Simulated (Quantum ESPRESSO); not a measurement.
# Band extrema and thermoelectric coefficients of Ag3SF (invented, antiperovskite type), part 5 of 6

How do electrons and holes move in Ag3SF (invented, antiperovskite type)? Find the band edges, their curvature and the transport coefficients against doping.

Quantum ESPRESSO 7.5; DFT PBEsol, scalar-relativistic, plane waves, GBRV ultrasoft pseudopotentials.

So far, gap on the ground-state mesh (eV): step 3 (relaxing the structure) 1.63. The relaxed cell has a = 4.643 Å (conventional setting).

**6. Bands along a path**

The levels are followed along a path through the zone.

A path through the symmetry points, for the eye.

The input, bands.in:

```
&control
  verbosity = 'high'
   calculation = 'bands'
   prefix = 'x'
   outdir = './tmp'
   pseudo_dir = './pseudo'
/
&system
  nbnd = 46
   ibrav = 0
   nat = 5
   ntyp = 3
   ecutwfc = 45.0
   ecutrho = 270.0
   occupations = 'smearing'
   smearing = 'mv'
   degauss = 0.02
/
&electrons
  diago_full_acc = .true.
  diago_thr_init = 1.0d-9
   conv_thr = 1.0d-12
   mixing_beta = 0.7
   electron_maxstep = 100
/
ATOMIC_SPECIES
 F      18.9984  F.upf
 S      32.0600  S.upf
 Ag    107.8682  Ag.upf
CELL_PARAMETERS angstrom
     4.643419278    0.000000000    0.000000000
     0.000000000    4.643419278    0.000000000
     0.000000000    0.000000000    4.643419278
ATOMIC_POSITIONS crystal
 F      0.000000000   0.000000000   0.000000000
 S      0.500000000   0.500000000   0.500000000
 Ag     0.500000000   0.500000000   0.000000000
 Ag     0.500000000   0.000000000   0.500000000
 Ag     0.000000000   0.500000000   0.500000000
K_POINTS crystal
 50
   0.000000000  0.000000000  0.000000000 1
   0.000000000  0.062500000  0.000000000 1
   0.000000000  0.125000000  0.000000000 1
   0.000000000  0.187500000  0.000000000 1
   0.000000000  0.250000000  0.000000000 1
   0.000000000  0.312500000  0.000000000 1
   0.000000000  0.375000000  0.000000000 1
   0.000000000  0.437500000  0.000000000 1
      [... 42 more points cut here ...]
```

The run is started by

```bash
$ OMP_NUM_THREADS=1 mpirun -n 4 pw.x -nk 4 -in bands.in > bands.out
```

The log of the run:

```text
[banner, memory and clock lines left out]
Program PWSCF v.7.5

     Atomic positions and unit cell read from directory:
     ./tmp/x.save/

     Message from routine setup:
     using ibrav=0 with symmetry is DISCOURAGED, use correct ibrav instead

     G-vector sticks info

     bravais-lattice index     =            0
     lattice parameter (alat)  =       8.7748  a.u.
     unit-cell volume          =     675.6321 (a.u.)^3
     number of atoms/cell      =            5
     number of atomic types    =            3
     number of electrons       =        70.00
     number of Kohn-Sham states=           46
     kinetic-energy cutoff     =      45.0000  Ry
     charge density cutoff     =     270.0000  Ry
     Exchange-correlation= SLA  PW   PSX  PSC
                           (   1   4  10   8   0   0   0)

     celldm(1)=   8.774791  celldm(2)=   0.000000  celldm(3)=   0.000000
     celldm(4)=   0.000000  celldm(5)=   0.000000  celldm(6)=   0.000000

     crystal axes: (cart. coord. in units of alat)
               a(1) = (   1.000000   0.000000   0.000000 )
               a(2) = (   0.000000   1.000000   0.000000 )
               a(3) = (   0.000000   0.000000   1.000000 )

     reciprocal axes: (cart. coord. in units 2 pi/alat)
               b(1) = (  1.000000  0.000000  0.000000 )
               b(2) = (  0.000000  1.000000  0.000000 )
               b(3) = (  0.000000  0.000000  1.000000 )

     PseudoPot. # 1 for F  read from file:
     ./pseudo/F.upf
     Pseudo is Ultrasoft, Zval =  7.0
     Using radial grid of  799 points,  4 beta functions with:
                l(1) =   0
                l(2) =   0
                l(3) =   1
                l(4) =   1
     Q(r) pseudized with  8 coefficients,  rinner =    0.950   0.950   0.950

     PseudoPot. # 2 for S  read from file:
     ./pseudo/S.upf
     Pseudo is Ultrasoft + core correction, Zval =  6.0
     Using radial grid of  907 points,  6 beta functions with:
                l(1) =   0
                l(2) =   0
                l(3) =   1
                l(4) =   1
                l(5) =   2
                l(6) =   2
     Q(r) pseudized with  8 coefficients,  rinner =    1.300   1.300   1.300
                                                       1.300   1.300

     PseudoPot. # 3 for Ag read from file:
     ./pseudo/Ag.upf
     Pseudo is Ultrasoft + core correction, Zval = 19.0
     Using radial grid of  887 points,  6 beta functions with:
                l(1) =   0
                l(2) =   0
                l(3) =   1
                l(4) =   1
                l(5) =   2
                l(6) =   2
     Q(r) pseudized with  6 coefficients,  rinner =    1.300   1.300   1.300
                                                       1.300   1.300

     atomic species   valence    mass     pseudopotential
     F                 7.00    18.99840     F ( 1.00)
     S                 6.00    32.06000     S ( 1.00)
     Ag               19.00   107.86820     Ag( 1.00)

     48 Sym. Ops., with inversion, found

   Cartesian axes

     site n.     atom                  positions (alat units)
         1        F      tau(   1) = (   0.0000000   0.0000000   0.0000000  )
         2        S      tau(   2) = (   0.5000000   0.5000000   0.5000000  )
         3        Ag     tau(   3) = (   0.5000000   0.5000000   0.0000000  )
         4        Ag     tau(   4) = (   0.5000000   0.0000000   0.5000000  )
         5        Ag     tau(   5) = (   0.0000000   0.5000000   0.5000000  )

   Crystallographic axes

     site n.     atom                  positions (cryst. coord.)
         1        F      tau(   1) = (  0.0000000  0.0000000  0.0000000  )
         2        S      tau(   2) = (  0.5000000  0.5000000  0.5000000  )
         3        Ag     tau(   3) = (  0.5000000  0.5000000  0.0000000  )
         4        Ag     tau(   4) = (  0.5000000  0.0000000  0.5000000  )
         5        Ag     tau(   5) = (  0.0000000  0.5000000  0.5000000  )

     number of k points=    50  Marzari-Vanderbilt smearing, width (Ry)=  0.0200
                       cart. coord. in units 2pi/alat
        k(    1) = (   0.0000000   0.0000000   0.0000000), wk =   0.0400000
        k(    2) = (   0.0000000   0.0625000   0.0000000), wk =   0.0400000
        k(    3) = (   0.0000000   0.1250000   0.0000000), wk =   0.0400000
        k(    4) = (   0.0000000   0.1875000   0.0000000), wk =   0.0400000
        k(    5) = (   0.0000000   0.2500000   0.0000000), wk =   0.0400000
        k(    6) = (   0.0000000   0.3125000   0.0000000), wk =   0.0400000
        [...]

                       cryst. coord.
        k(    1) = (   0.0000000   0.0000000   0.0000000), wk =   0.0400000
        k(    2) = (   0.0000000   0.0625000   0.0000000), wk =   0.0400000
        k(    3) = (   0.0000000   0.1250000   0.0000000), wk =   0.0400000
        k(    4) = (   0.0000000   0.1875000   0.0000000), wk =   0.0400000
        k(    5) = (   0.0000000   0.2500000   0.0000000), wk =   0.0400000
        k(    6) = (   0.0000000   0.3125000   0.0000000), wk =   0.0400000
        [...]

     Dense  grid:    50685 G-vectors     FFT dimensions: (  45,  45,  45)

     Smooth grid:    27609 G-vectors     FFT dimensions: (  40,  40,  40)

     Dynamical RAM for                 wfc:       2.42 MB

     Dynamical RAM for     wfc (w. buffer):       2.42 MB

     Dynamical RAM for           str. fact:       2.32 MB

     Dynamical RAM for           local pot:       0.00 MB

     Dynamical RAM for          nlocal pot:       4.20 MB

     Dynamical RAM for                qrad:       3.96 MB

     Dynamical RAM for          rho,v,vnew:       4.41 MB

     Dynamical RAM for           G-vectors:       3.11 MB

     Dynamical RAM for          h,s,v(r/c):       0.39 MB

     Dynamical RAM for          <psi|beta>:       0.06 MB

     Dynamical RAM for                 psi:       4.83 MB

     Dynamical RAM for                hpsi:       4.83 MB

     Dynamical RAM for                spsi:       4.83 MB

     Dynamical RAM for      wfcinit/wfcrot:       4.88 MB

     Dynamical RAM for           addusdens:      37.12 MB

     The potential is recalculated from file :
     ./tmp/x.save/charge-density

     Starting wfcs are   47 randomized atomic wfcs

     Band Structure Calculation
     Davidson diagonalization with overlap

     Computing kpt #:     1  of    13 on this pool

     Computing kpt #:     2  of    13 on this pool

     Computing kpt #:     3  of    13 on this pool

     Computing kpt #:     4  of    13 on this pool

     Computing kpt #:     5  of    13 on this pool

     Computing kpt #:     6  of    13 on this pool

     Computing kpt #:     7  of    13 on this pool

     Computing kpt #:     8  of    13 on this pool

     Computing kpt #:     9  of    13 on this pool

     Computing kpt #:    10  of    13 on this pool

     Computing kpt #:    11  of    13 on this pool

     Computing kpt #:    12  of    13 on this pool

     Computing kpt #:    13  of    13 on this pool

     ethr =  1.00E-09,  avg # of iterations = 31.0

     End of band structure calculation

          k = 0.0000 0.0000 0.0000 (  3407 PWs)   bands (ev):

   -82.5468 -82.5443 -82.5443 -46.2637 -46.2637 -46.2637 -45.9789 -45.9789
   -45.9789 -45.9766 -45.9766 -45.9766 -10.9273  -6.2963   3.8470   3.8470
     3.8470   4.3383   4.3383   4.3383   4.5146   4.5146   4.7661   4.7661
     5.0517   5.4166   5.4166   5.4166   5.6761   5.6761   5.6761   5.8580
     7.3088   7.3088   7.3088   9.7714  11.8813  11.8813  15.9186  15.9186
    15.9186  18.1026  18.1026  18.1026  19.5420  19.5420

          k = 0.0000 0.0625 0.0000 (  3419 PWs)   bands (ev):

   -82.5468 -82.5443 -82.5443 -46.2637 -46.2637 -46.2637 -45.9790 -45.9790
   -45.9790 -45.9766 -45.9766 -45.9766 -10.9271  -6.2842   3.8079   3.8079
     3.8491   3.9100   4.3583   4.3583   4.5152   4.7667   4.7763   4.8656
     5.0816   5.4140   5.4155   5.4155   5.6761   5.7064   5.7064   5.8504
     7.3096   7.3149   7.3149   9.8387  11.8906  11.8982  15.9043  15.9043
    15.9181  17.9118  17.9118  17.9198  19.5448  19.7749

          k = 0.0000 0.1250 0.0000 (  3451 PWs)   bands (ev):

   -82.5467 -82.5444 -82.5443 -46.2639 -46.2637 -46.2637 -45.9793 -45.9790
   -45.9790 -45.9768 -45.9768 -45.9768 -10.9266  -6.2495   3.3853   3.7139
     3.7139   3.8551   4.3990   4.3990   4.5167   4.7655   4.8061   5.0191
     5.3205   5.4068   5.4101   5.4101   5.6761   5.7940   5.7940   5.8277
     7.3118   7.3322   7.3322  10.0171  11.9180  11.9642  15.8577  15.8577
    15.9253  17.4915  17.5389  17.5389  19.5528  20.2790

          k = 0.0000 0.1875 0.0000 (  3451 PWs)   bands (ev):

   -82.5466 -82.5445 -82.5443 -46.2639 -46.2637 -46.2637 -45.9794 -45.9789
   -45.9789 -45.9769 -45.9769 -45.9768 -10.9258  -6.1962   2.8740   3.6010
     3.6010   3.8643   4.4363   4.4363   4.5188   4.7566   4.8537   5.0621
     5.3959   5.3993   5.3993   5.5988   5.6762   5.7910   5.9265   5.9265
     7.3144   7.3573   7.3573  10.2372  11.9620  12.1207  15.7691  15.7691
    15.9645  16.9875  17.1749  17.1749  19.5654  20.8745

     [... levels at further points cut ...]
          k = 0.5000 0.5000 0.0000 (  3468 PWs)   bands (ev):

   -82.5451 -82.5451 -82.5451 -46.2760 -46.2634 -46.2517 -45.9877 -45.9783
   -45.9783 -45.9783 -45.9783 -45.9689 -10.9196  -5.5651   1.2052   1.2052
     2.7434   4.6195   4.6195   4.7329   4.7329   4.9268   5.1211   5.1216
     5.1650   5.1650   5.2702   5.3113   5.5886   6.6087   6.6087   7.2747
     7.5786   8.1450   8.1450  10.5768  10.7452  14.5998  14.5998  14.9010
    14.9010  17.3552  17.6927  18.5022  18.5022  19.9357

     XML data file, pseudopotentials, collected wavefunctions
```

It took 13 s on 4 MPI ranks of AMD EPYC 9R14 (Zen 4), shared host; peak memory 0.1 GiB; 51 s of CPU time.

The electronic bands at the labelled points (eV, zero at the Fermi or highest occupied level of the dense run; v1 is the highest filled band, c1 the lowest empty one):

```tsv
point	v4	v3	v2	v1	c1	c2	c3	c4
Γ	-3.39	-1.94	-1.94	-1.94	0.52	2.63	2.63	6.67
halfway	-3.17	-1.94	-1.87	-1.87	1.16	2.77	3.15	6.38
X	-2.77	-1.94	-1.80	-1.80	1.29	2.95	4.21	5.88
halfway	-2.34	-1.74	-1.60	-1.37	1.67	2.82	3.62	5.07
M	-1.98	-1.67	-1.11	-1.11	1.32	1.49	5.35	5.35
halfway	-2.69	-1.80	-1.75	-1.60	1.69	3.05	3.44	4.51
Γ	-3.39	-1.94	-1.94	-1.94	0.52	2.63	2.63	6.67
halfway	-2.39	-1.58	-1.58	-1.48	2.76	3.47	3.47	4.06
R	-2.35	-1.14	-1.14	-1.14	2.22	2.22	2.22	6.71
halfway	-1.99	-1.62	-1.34	-1.29	2.96	3.04	3.25	3.75
X	-2.77	-1.94	-1.80	-1.80	1.29	2.95	4.21	5.88
jump to R	-2.35	-1.14	-1.14	-1.14	2.22	2.22	2.22	6.71
halfway	-2.02	-1.44	-1.13	-1.13	1.79	3.26	3.38	3.38
M	-1.98	-1.67	-1.11	-1.11	1.32	1.49	5.35	5.35
```

The path shows an indirect gap of 1.63 eV (valence top at M, conduction bottom at Γ). The least direct gap is 2.43 eV.

(Continued in part 6 of 6.)

[Launcher and loader lines and one remark on files are left out of these logs.]

[Logs are printed without paths, hosts, clocks, repeated set-up lines and the standing remarks that a program may print on its own settings, such as how far it seeks lower states.]

[Hosts, paths, dates, database ids (printed as entryN), source tags and the programs' standing remarks are cut or masked in the printed files.]
